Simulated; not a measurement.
# Simulated STM of V(100)-c(2x2)-Mn surface alloy, part 2 of 3

What would an STM show on V(100)-c(2x2)-Mn surface alloy at several biases?

Plane-wave DFT, PBEsol, built-in PAW (the session's first sound run).

So far, work function, upper face (eV): step 2 (relaxing the slab) 3.84.

### Step 3. Band densities for the images

This step: plane-wave DFT, PBEsol, built-in PAW; Tersoff-Hamann images.

In the Tersoff-Hamann model the current follows the density of the states between the Fermi level and the bias, at the tip's place. That density is a faint tail, so the mesh is dense, empty bands are added and converged tightly, and narrow windows give the spectrum.

input.yaml reads:

```yaml
crystal:
  lattice:
    - [4.2709249584, 0.0, 0.0]
    - [0.0, 4.2709249584, 0.0]
    - [0.0, 0.0, 23.34]
  atoms:
    - { symbol: V, position: [0.0, 0.0, 0.3641816624] }
    - { symbol: V, position: [0.5, 0.5, 0.3641816624] }
    - { symbol: V, position: [0.0, 0.5, 0.4288774636] }
    - { symbol: V, position: [0.5, 0.0, 0.4288774636] }
    - { symbol: V, position: [0.0, 0.0, 0.490354668] }
    - { symbol: V, position: [0.5, 0.5, 0.4875377102] }
    - { symbol: V, position: [0.0, 0.5, 0.5538925559] }
    - { symbol: V, position: [0.5, 0.0, 0.5538925559] }
    - { symbol: V, position: [0.0, 0.0, 0.6068258504] }
    - { symbol: Mn, position: [0.5, 0.5, 0.6029123305], spin: 3.5 }
magnetization:
  spin_polarized: true
kpoints:
  mp_grid: { grid: [14, 14, 1] }
hamiltonian:
  xc: pbesol
scf:
  occupations: { method: fermi_dirac, width: 0.05 }
  convergence: { dr2_threshold: 1.0e-09 }
  n_extra_bands: 22
efield:
  axis: 3
  dipole_correction: true
  ramp_position: 0.97
  ramp_width: 0.06
output:
  band_densities:
    - { e_range: [-0.2, 0] }
    - { e_range: [-0.7, 0] }
    - { e_range: [-1.5, 0] }
    - { e_range: [0, 0.2] }
    - { e_range: [0, 0.7] }
    - { e_range: [0, 1.5] }
    - { e_range: [-2.0, -1.8] }
    - { e_range: [-1.8, -1.6] }
    - { e_range: [-1.6, -1.4] }
    - { e_range: [-1.4, -1.2] }
    - { e_range: [-1.2, -1.0] }
    - { e_range: [-1.0, -0.8] }
    - { e_range: [-0.8, -0.6] }
    - { e_range: [-0.6, -0.4] }
    - { e_range: [-0.4, -0.2] }
    - { e_range: [0.2, 0.4] }
    - { e_range: [0.4, 0.6] }
    - { e_range: [0.6, 0.8] }
    - { e_range: [0.8, 1.0] }
    - { e_range: [1.0, 1.2] }
    - { e_range: [1.2, 1.4] }
    - { e_range: [1.4, 1.6] }
    - { e_range: [1.6, 1.8] }
    - { e_range: [1.8, 2.0] }
  band_residual_tolerance: 0.0001
  dos: { projected: true, e_range: [-5, 4] }
  write_potential: true
  write_density: true
  volumetric_format: npy
```

Launch:

```console
dft run input.yaml --threads 4 --pin off --max-ram 6144MiB --backend cpu --events-out ev --progress --plain --runs-dir out
```

Numbers of over 12 decimals in the logs are rounded to 6 here.

Log:

```text
[...]
Crystal: 10 atoms, lattice volume = 425.740 Å³
Basis set: ecut = 420 eV, 8295 PW (Γ)
Bands: 88, of which v1, the nominal top of the filled ones, is band 66 counted from 1 (65 counted from 0)
Symmetry: 8 space group operations
k-points: 36 of 196
[...]
Starting moments: Σ|m| = 3.5 μB on 1 of 10 sites
[...]
SCF iter   1: F=—  HF=-29846.512290 eV  |F-HF|=—  |Δ(HF+E_count)|=         —  Δρ=6.27e-2 (↑6.27e-2 ↓4.87e-2)  dr2=2.23e2  dr2_m=3.16e0  M=1.396 μB ∫|m|=2.329 μB  β_m=0.50  ethr=3.10e-3  p=0.000 e·Å  D=8.82e-7 V/Å  ΔV_dip=-0.00 eV  dr2_dipole=5.97e0  V_vac-E_F(+/−)=9.10/9.10 eV  ⟨swp⟩=9.4  Hψ=32142  notcnv=0  defer=12
[...]
SCF iter  25: F=-29829.963126 eV  HF=-29829.963126 eV  |F-HF|=2.04e-10  |Δ(HF+E_count)|=  7.28e-11  Δρ=1.24e-7 (↑1.20e-7 ↓1.24e-7)  dr2=2.67e-10  dr2_m=1.81e-11  M=1.837 μB ∫|m|=8.181 μB  ethr=1.00e-12  p=0.009 e·Å  D=3.98e-3 V/Å  ΔV_dip=-0.09 eV  dr2_dipole=9.62e-12  V_vac-E_F(+/−)=3.83/3.93 eV  ⟨swp⟩=17.5  Hψ=29853  notcnv=0
SCF 1 converged in 25 iterations: F = -29829.963126 eV  dr2 = 2.67e-10
[...]
NSCF: frozen V_eff on 35 k-points
efield: sawtooth ramp at fractional position 0.9700 (kept from the solve that this one continues, or follows in the run), width 0.0600; the density the first Hamiltonian is built on has a dipole p = 0.009 e·Å; the dipole correction subtracts the counter field D = 3.98e-3 V/Å, which shifts the + side's vacuum level by -0.09 eV against the − side's; the planar-averaged density in the ramp window peaks in size at 3.9e-6 e/Å³
SCF converged after 25 iterations
Magnetization: 1.8368 μB (66.9184 up, 65.0816 down)
Absolute magnetization: 8.2318 μB (∫|ρ↑−ρ↓|, with the PAW one-centre terms)
[...]
Per-site moments (μB) at R_I (Å): [(1.325688, 1.078851), (-1.336121, 1.078851), (0.000791819, 1.046378), (0.000791819, 1.046378), (-0.300710, 1.061262), (0.265531, 1.046378), (-0.432340, 0.999342), (-0.432340, 0.999342), (0.607076, 1.017678), (2.078321, 0.999342)]
Free energy (F): -29829.963126 eV
[...]
Internal energy: -29829.875753 eV  (E = F + TS)
E sigma→0 (E₀):  -29829.919440 eV
Entropy (-TS):   -0.087373 eV (-8.737 meV/atom)
Fermi energy:    2.704408 eV
Dipole field:    D = 0.003978 V/Å  (p = 0.009360 e·Å, saw-weighted, corrected)
Work function:   Φ+ = 3.8323 eV   Φ− = 3.9251 eV
[...]
--- Band table (eV; the first three rows and the last of 72) ---
  k-point 0 ↑: bands = [... 62 lower, 2.3178, 2.5985, 2.5985, 2.6897, 3.0547, 3.0547, 3.1492, 3.2083, ... 18 higher]
  k-point 1 ↑: bands = [... 62 lower, 2.2837, 2.5739, 2.6187, 2.6749, 2.9403, 2.9812, 3.0868, 3.1268, ... 18 higher]
  k-point 2 ↑: bands = [... 62 lower, 2.2805, 2.4986, 2.5596, 2.6577, 2.7480, 2.8958, 3.0742, 3.1018, ... 18 higher]
  k-point 35 ↓: bands = [... 62 lower, 2.3572, 2.3572, 2.6415, 2.6964, 3.0858, 3.0979, 3.0979, 3.6714, ... 18 higher]
--- Band densities, each state counted as filled ---
  window                                       electrons  max residual (eV)  cut levels
  e_range: [-0.2, 0]                 1.270408 + 1.163265             2.3e-6           0
  e_range: [-0.7, 0]                 5.260204 + 5.214286             3.1e-6           0
  e_range: [-1.5, 0]               12.341837 + 12.418367             3.2e-6           0
  e_range: [0, 0.2]                  1.000000 + 0.816327             4.5e-6           0
  e_range: [0, 0.7]                  5.423469 + 5.158163             4.5e-5           0
  e_range: [0, 1.5]                10.091837 + 10.688776             4.7e-5           0
  e_range: [-2, -1.8]                1.857143 + 1.311224             3.1e-6           0
  e_range: [-1.8, -1.6]              1.280612 + 0.862245             3.0e-6           0
  e_range: [-1.6, -1.4]              1.382653 + 1.632653             3.2e-6           0
  e_range: [-1.4, -1.2]              1.500000 + 1.948980             3.0e-6           0
  e_range: [-1.2, -1]                2.035714 + 1.974490             3.2e-6           0
  e_range: [-1, -0.8]                1.892857 + 1.943878             2.8e-6           0
  e_range: [-0.8, -0.6]              1.892857 + 1.668367             3.1e-6           0
  e_range: [-0.6, -0.4]              1.714286 + 1.841837             3.1e-6           0
  e_range: [-0.4, -0.2]              1.285714 + 1.336735             2.4e-6           0
  e_range: [0.2, 0.4]                1.846939 + 1.510204             8.2e-6           0
  e_range: [0.4, 0.6]                1.790816 + 2.178571             4.5e-5           0
  e_range: [0.6, 0.8]                1.520408 + 1.540816             4.4e-5           0
  e_range: [0.8, 1]                  1.321429 + 1.387755             4.7e-5           0
  e_range: [1, 1.2]                  1.035714 + 1.224490             4.7e-5           0
  e_range: [1.2, 1.4]                1.086735 + 1.178571             3.4e-5           0
  e_range: [1.4, 1.6]                0.903061 + 1.709184             3.4e-5           0
  e_range: [1.6, 1.8]                1.709184 + 1.938776             4.3e-5           0
  e_range: [1.8, 2]                  2.045918 + 2.178571             8.4e-6           0
```

It took 86 s on 4 threads of AMD EPYC 9R45 (Zen 5), shared host; peak memory 3.1 GiB; 5.6 min of CPU time.

In the SCF lines HF is the Harris–Foulkes energy and dr2 the Hartree energy of the density residual, in eV; the loop may stop once dr2 is under the threshold and the program's other checks hold. Hψ counts applications of the Hamiltonian.

This step gave:

```yaml
energy_at_zero_smearing: -29829.9194 eV
total_moment: 1.837 μB
work_function_upper_face: 3.832 eV
work_function_lower_face: 3.925 eV
dipole_along_the_normal: 0.009360 e·Å
decay_constant_at_minus_0p2_v: 1.038 Å⁻¹
decay_constant_at_minus_0p7_v: 1.093 Å⁻¹
decay_constant_at_minus_1p5_v: 1.108 Å⁻¹
decay_constant_at_plus_0p2_v: 0.9812 Å⁻¹
decay_constant_at_plus_0p7_v: 0.9578 Å⁻¹
decay_constant_at_plus_1p5_v: 0.9215 Å⁻¹
step_between_the_vacuum_levels: -0.09284 eV
```

Tip height over the top atom over a1 and a2. Constant current at the density 1.508e-05 e/Å^3, sample bias +0.2 V.

Ten even steps from '0' (3.92 Å) to '9' (4.08 Å), each cell a mean:
```
000001122333444444433322110000
000011222334444444443322211000
000112223344455555444332221100
111122334445556665554443322111
112223344556666666665544332221
222333445566777777766554433322
333344556677788888777665544333
333445566778888888887766554433
344445667788999999988776654444
444455667888999999988876655444
444455677889999999998877655444
444455667889999999998876655444
444455667788999999988776655444
333445566778889998887766554433
333344556677888888877665544333
222334455667777777776655443322
222223344556666766665544332222
111122334455556665555443322111
001112233444555555544433221110
000011223334444444443332211000
000001122333444444433322110000
000001122233344444333222110000
```
Columns: a1 from 0 to 0.967; rows upwards: a2 from 0 to 0.967.

Tip height over the top atom over a1 and a2. Constant current at the density 1.970e-03 e/Å^3, sample bias +0.7 V.

Ten even steps from '_' (2.37 Å) to '@' (2.69 Å), each cell a mean:
```
______________..................................____________
__________............::::::::::::::::::............________
________......::::::::::--------------::::::::::......______
______......::::--------==============--------::::......____
__........::::----====++++++++++++++++++====----::::........
........::::--====++++******************++++====--::::......
......::::--====++****##################****++====--::::....
......::::--==++++**####%%%%%%%%%%%%%%####**++++==--::::....
......::----==++**####%%%%@@@@@@@@@@%%%%####**++==----::....
......::--====++**##%%%%@@@@@@@@@@@@@@%%%%##**++====--::....
......::--==++++**##%%%%@@@@@@@@@@@@@@%%%%##**++++==--::....
......::--==++++**##%%%%@@@@@@@@@@@@@@%%%%##**++++==--::....
......::----==++**####%%%%@@@@@@@@@@%%%%####**++==----::....
......::::--==++****##%%%%%%%%%%%%%%%%%%##****++==--::::....
......::::--====++****######%%%%%%######****++====--::::....
........::----====++++******######******++++====----::......
........::::----======++++++++++++++++++======----::::......
____......::::::------==================------::::::......__
________......::::::----------------------::::::......______
__________..........::::::::::::::::::::::..........________
____________......................................__________
______________..................................____________
```
Columns: a1 from 0 to 0.967; rows upwards: a2 from 0 to 0.967.

Tip height over the top atom over a1 and a2. Constant current at the density 1.908e-03 e/Å^3, sample bias +0.7 V, tip polarisation 0.4 along the up spin.

Ten even steps from '_' (2.29 Å) to '@' (2.73 Å), each cell a mean:
```
__________......::::::::::::::::::::::::::::::......________
________......::::::::------------------::::::::......______
______......::::----------==========----------::::......____
........::::::----========++++++++++========----::::::......
......::::----======++++++**********++++++======----::::....
....::::----====++++******##########******++++====----::::..
::::::::--====++++**######%%%%%%%%%%######**++++====--::::::
::::::----==++++**####%%%%%%%%%%%%%%%%%%####**++++==----::::
::::::--====++****##%%%%@@@@@@@@@@@@@@%%%%##****++====--::::
::::::--====++**####%%%%@@@@@@@@@@@@@@%%%%####**++====--::::
::::::--==++++**##%%%%@@@@@@@@@@@@@@@@@@%%%%##**++++==--::::
::::::--====++**####%%@@@@@@@@@@@@@@@@@@%%####**++====--::::
::::::--====++**####%%%%@@@@@@@@@@@@@@%%%%####**++====--::::
::::::----==++****####%%%%%%@@@@@@%%%%%%####****++==----::::
::::::::--====++****######%%%%%%%%%%######****++====--::::::
..::::::----====++******##############******++====----::::::
......::::----====++++++**************++++++====----::::....
........::::------======++++++++++++++======------::::......
____......::::::------==================------::::::......__
________......::::::----------------------::::::......______
__________......::::::::::::::::::::::::::::::......________
__________........::::::::::::::::::::::::::........________
```
Columns: a1 from 0 to 0.967; rows upwards: a2 from 0 to 0.967.

Tip height over the top atom over a1 and a2. Constant current at the density 9.938e-04 e/Å^3, sample bias -0.7 V, tip polarisation 0.4 along the up spin.

Values in Å, 12 rows by 16 columns, each cell a mean:
```
2.505 2.506 2.508 2.509 2.509 2.508 2.506 2.504 2.504 2.505 2.507 2.509 2.509 2.509 2.507 2.505
2.508 2.508 2.508 2.507 2.506 2.504 2.501 2.499 2.499 2.500 2.502 2.505 2.506 2.508 2.508 2.508
2.510 2.509 2.507 2.503 2.500 2.497 2.494 2.492 2.492 2.493 2.495 2.498 2.502 2.505 2.508 2.510
2.510 2.508 2.504 2.500 2.495 2.491 2.489 2.487 2.487 2.487 2.490 2.493 2.497 2.502 2.506 2.509
2.507 2.505 2.501 2.496 2.491 2.487 2.485 2.483 2.483 2.484 2.486 2.489 2.493 2.499 2.503 2.507
2.506 2.503 2.499 2.494 2.489 2.486 2.483 2.482 2.482 2.483 2.484 2.487 2.491 2.497 2.501 2.505
2.506 2.504 2.500 2.495 2.490 2.486 2.484 2.482 2.482 2.483 2.485 2.488 2.492 2.497 2.502 2.505
2.508 2.506 2.502 2.497 2.493 2.489 2.486 2.484 2.484 2.485 2.487 2.490 2.495 2.500 2.504 2.508
2.510 2.509 2.505 2.501 2.497 2.494 2.491 2.489 2.489 2.489 2.492 2.495 2.499 2.503 2.507 2.510
2.510 2.509 2.507 2.505 2.502 2.500 2.497 2.495 2.495 2.496 2.498 2.501 2.504 2.506 2.508 2.509
2.507 2.507 2.508 2.508 2.507 2.506 2.504 2.502 2.501 2.503 2.505 2.507 2.508 2.508 2.508 2.507
2.504 2.506 2.508 2.510 2.510 2.509 2.507 2.505 2.505 2.506 2.508 2.510 2.510 2.509 2.507 2.505
```
Columns: a1 from 0 to 0.967; rows upwards: a2 from 0 to 0.967.

Density over a1 and a2. Constant height 4 Å over the top atom, sample bias -1.5 V, tip polarisation 0.4 along the up spin.

Ten even steps from '_' (6.66 × 1e-5 e/Å³) to '@' (7.25 × 1e-5 e/Å³), each cell a mean:
```
______....::--==++**##%%@@@@@@@@@@@@@@%%##**++==--::....____
____....::::--==++**##%%@@@@@@@@@@@@@@%%##**++==--::::....__
......::::--==++**####%%@@@@@@@@@@@@@@%%####**++==--::::....
::::------==++****##%%%%@@@@@@@@@@@@@@%%%%##****++==------::
========++++****####%%%%@@@@@@@@@@@@@@%%%%####****++++======
++++++********####%%%%%%@@@@@@@@@@@@@@%%%%%%####********++++
##############%%%%%%%%%%%%@@@@@@@@@@%%%%%%%%%%%%############
%%%%%%%%%%%%%%%%%%%%%%%%%%@@@@@@@@@@%%%%%%%%%%%%%%%%%%%%%%%%
@@@@@@@@@@@@@@@@@@@@%%@@@@@@@@@@@@@@@@@@%%@@@@@@@@@@@@@@@@@@
@@@@@@@@@@@@@@@@@@@@@@@@@@@@@@@@@@@@@@@@@@@@@@@@@@@@@@@@@@@@
@@@@@@@@@@@@@@@@@@@@@@@@@@@@@@@@@@@@@@@@@@@@@@@@@@@@@@@@@@@@
@@@@@@@@@@@@@@@@@@@@@@@@@@@@@@@@@@@@@@@@@@@@@@@@@@@@@@@@@@@@
@@@@@@@@@@@@@@@@@@@@@@@@@@@@@@@@@@@@@@@@@@@@@@@@@@@@@@@@@@@@
%%%%%%%%%%%%%%%%%%%%%%%%@@@@@@@@@@@@@@%%%%%%%%%%%%%%%%%%%%%%
##############%%%%%%%%%%%%@@@@@@@@@@%%%%%%%%%%%%############
************######%%%%%%@@@@@@@@@@@@@@%%%%%%######**********
======++++++****####%%%%@@@@@@@@@@@@@@%%%%####****++++++====
--------====++****##%%%%@@@@@@@@@@@@@@%%%%##****++====------
....::::----==++**####%%@@@@@@@@@@@@@@%%####**++==----::::..
____....::--==++****##%%@@@@@@@@@@@@@@%%##****++==--::....__
______....::--==++**##%%@@@@@@@@@@@@@@%%##**++==--::....____
________..::--==++**##%%@@@@@@@@@@@@@@%%##**++==--::..______
```
Columns: a1 from 0 to 0.967; rows upwards: a2 from 0 to 0.967.

Table of local density of states 4 A over the top atom by energy, zero at the Fermi level; values in e/(Å³ eV):

| energy (eV) | mean over the cell | over Mn (atom 10) | over V (atom 9) |
| --- | --- | --- | --- |
| -1.90 | 1.1e-5 | 9.0e-6 | 1.2e-5 |
| -1.70 | 8.4e-6 | 1.1e-5 | 6.1e-6 |
| -1.50 | 1.2e-5 | 1.5e-5 | 7.5e-6 |
| -1.30 | 1.3e-5 | 1.5e-5 | 8.1e-6 |
| -1.10 | 2.1e-5 | 2.0e-5 | 1.9e-5 |
| -0.90 | 4.2e-5 | 4.1e-5 | 4.0e-5 |
| -0.70 | 6.9e-5 | 6.6e-5 | 7.2e-5 |
| -0.50 | 5.7e-5 | 5.3e-5 | 5.6e-5 |
| -0.30 | 4.9e-5 | 4.7e-5 | 4.6e-5 |
| -0.10 | 5.6e-5 | 5.4e-5 | 5.2e-5 |
| 0.10 | 7.5e-5 | 8.9e-5 | 6.5e-5 |
| 0.30 | 1.4e-4 | 1.8e-4 | 8.9e-5 |
| 0.50 | 3.1e-4 | 3.4e-4 | 2.9e-4 |
| 0.70 | 2.2e-4 | 2.4e-4 | 2.2e-4 |
| 0.90 | 2.4e-4 | 2.1e-4 | 3.0e-4 |
| 1.10 | 2.4e-4 | 2.1e-4 | 3.0e-4 |
| 1.30 | 3.1e-4 | 1.8e-4 | 5.0e-4 |
| 1.50 | 2.3e-4 | 2.2e-4 | 2.8e-4 |
| 1.70 | 2.2e-4 | 1.5e-4 | 3.5e-4 |
| 1.90 | 3.6e-4 | 2.9e-4 | 5.3e-4 |

Spin polarisation of the vacuum states at 4 A against energy, zero at the Fermi level:

| energy (eV) | mean over the cell | over Mn (atom 10) | over V (atom 9) |
| --- | --- | --- | --- |
| -1.90 | 0.292 | 0.397 | 0.204 |
| -1.70 | 0.530 | 0.696 | 0.481 |
| -1.50 | 0.624 | 0.789 | 0.640 |
| -1.30 | 0.599 | 0.848 | 0.452 |
| -1.10 | 0.747 | 0.826 | 0.768 |
| -0.90 | 0.641 | 0.685 | 0.690 |
| -0.70 | 0.725 | 0.732 | 0.780 |
| -0.50 | 0.0631 | 0.163 | 0.0819 |
| -0.30 | -0.310 | -0.112 | -0.512 |
| -0.10 | 0.161 | 0.333 | 0.0618 |
| 0.10 | 0.427 | 0.553 | 0.364 |
| 0.30 | 0.160 | 0.396 | -0.247 |
| 0.50 | -0.558 | -0.433 | -0.683 |
| 0.70 | -0.124 | -0.0325 | -0.147 |
| 0.90 | 0.273 | 0.133 | 0.425 |
| 1.10 | 0.294 | -0.0191 | 0.553 |
| 1.30 | 0.0958 | -0.371 | 0.284 |
| 1.50 | -0.615 | -0.800 | -0.506 |
| 1.70 | -0.555 | -0.713 | -0.449 |
| 1.90 | -0.482 | -0.614 | -0.350 |

[end of part 2 of 3]

[Logs are printed without paths, hosts, clocks, repeated set-up lines and the standing remarks that a program may print on its own settings, such as how far it seeks lower states.]

[Hosts, paths, dates, database ids (printed as entryN), source tags and the programs' standing remarks are cut or masked in the printed files.]
